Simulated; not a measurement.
Records of electronic-structure calculations.

```json
{"subject": "ZnBr2 (model cell, started as fluorite): from the cell to its phonons", "lattice_ang": [[-0.0, 3.3796, 3.3796], [3.3796, -0.0, 3.3796], [3.3796, 3.3796, -0.0]], "atoms": [["Zn", 1.0, 0.0, 0.0], ["Br", 0.25, 0.25, 0.25], ["Br", 0.75, 0.75, 0.75]], "method": "DFT PBE, scalar-relativistic, plane waves, PAW", "program": "unnamed code", "settings_of_one_run": "cutoff 420 eV, 12×12×12 k-mesh, 4×4×4 q-mesh, Methfessel-Paxton occupations, smearing width 0.15 eV", "cost": "2 runs, 9.6 min in all on 4 threads of Arm Neoverse V2, shared host (the runs of this entry)", "notes": "The structure was built from a prototype and need not be the compound’s stable phase. The program’s warnings: phonon interpolation lacks quadrupole term and vibrations at or below zero. With no gap, or one that is small against the smearing, the frequencies hang on the k mesh and the smearing, most of all near Kohn anomalies. A semilocal functional can close a gap that the real compound would have, so the metallic treatment may be an artefact of the level. The starting cell was built on a prototype and not taken from a measurement, so the phase need not exist. These are harmonic frequencies at zero temperature: anharmonic shifts, linewidths and thermal expansion are left out.", "results": {"space_group_within_0p01_a": "Fm-3m", "volume_per_atom": "25.7 Å³", "electronic_character": "no gap on this mesh", "highest_optical_mode_at_the_zone_centre_no_lo_to_term": "112 cm⁻¹", "lowest_optical_zone_centre_mode": "-76.5 cm⁻¹", "lowest_mode_on_the_q_mesh_acoustic_modes_at_gamma_apart": "-145 cm⁻¹", "highest_frequency_on_the_path_or_at_a_solved_wavevector": "161 cm⁻¹", "imaginary_modes_on_the_4x4x4_q_mesh": "yes"}}
```

[Logs are printed without paths, hosts, clocks, repeated set-up lines and the standing remarks that a program may print on its own settings, such as how far it seeks lower states.]

[Hosts, paths, dates, database ids (printed as entryN), source tags and the programs' standing remarks are cut or masked in the printed files.]
